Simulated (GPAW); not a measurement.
# Si chain with one Se atom in line: current against bias, fitted and tested on a withheld row

System: Si chain with one Se atom in line, 10 Si and 1 Se in the cell. Cell as run: a = 9.000, b = 9.000, c = 24.183 Å, angles 90.0, 90.0, 90.0°, 11 atoms. From the study “The basis that the transmission of a Si chain with one Se atom in line needs”.

Method: GPAW LCAO, PAW setups; Landauer transmission from Green's functions with principal layers (ASE), zero bias; GPAW LCAO, PAW setups; Landauer transmission from Green's functions with principal layers (ASE), zero bias (GPAW 26.7.0). Settings shared by all rows: DZP basis, PBE, grid spacing 0.2 Å, smearing width 0.1 eV, energies (-2, 2, 0.05) eV, broadening 0.0001 eV, 1×1×3 SCF mesh, 17 k-points along the leads, period 6.6 Å, temperature 77 K. The geometry was built from estimated bond lengths and not relaxed, so the numbers describe this model structure. The currents use the zero-bias T(E) throughout, which holds only while the bias is small against the distance to the nearest feature.

Current through one cell, from the zero-bias transmission. not self-consistent under bias; the bias window is split evenly.

The table, with one value held back:

```
bias (V)  current (μA)
     0.1          19.4
     0.2          38.8
     0.5          96.1
       1             ?
     1.5         266.3
       2         331.3
```

What current should the row at bias = 1 V hold? Fit a suitable law to the other rows.

**Law.** With a transmission fixed at zero bias and a window split evenly, the current is odd in the bias: the first term is the conductance and the next ones follow the change of the transmission across the window. In symbols, I = c1 V + c3 V³ + c5 V⁵, with current in μA.

**Fit.** Least squares on 5 rows gives c1 = 194.147, c3 = -7.7183 and c5 = 0.14852.

```
bias (V)  computed     fit  computed − fit
     0.1      19.4   19.41           -0.01
     0.2      38.8   38.77            0.03
     0.5      96.1   96.11           -0.01
     1.5     266.3  266.30            0.00
       2     331.3  331.30            0.00
```

In this fit the linear term is a conductance of 2.51 G₀ (G₀ = 77.48 μS).

**Prediction.** At bias = 1 V the law predicts 186.58 μA. The computed value is 186.5 μA, 0.08 below the prediction (under 0.1 % of it). The row lies between fitted rows, so this is an interpolation. The miss is 4.8 times the rms residual of the fit, 0.02.

Measured cost: 22 s on 1 thread of Arm Neoverse V2, shared host (GPAW, transmission, PBE, LCAO, Si10Se, 11 atoms, k-mesh 1×1×3, basis dzp, transverse mesh 1×1).

[Logs are printed without paths, hosts, clocks, repeated set-up lines and the standing remarks that a program may print on its own settings, such as how far it seeks lower states.]

[Hosts, paths, dates, database ids (printed as entryN), source tags and the programs' standing remarks are cut or masked in the printed files.]
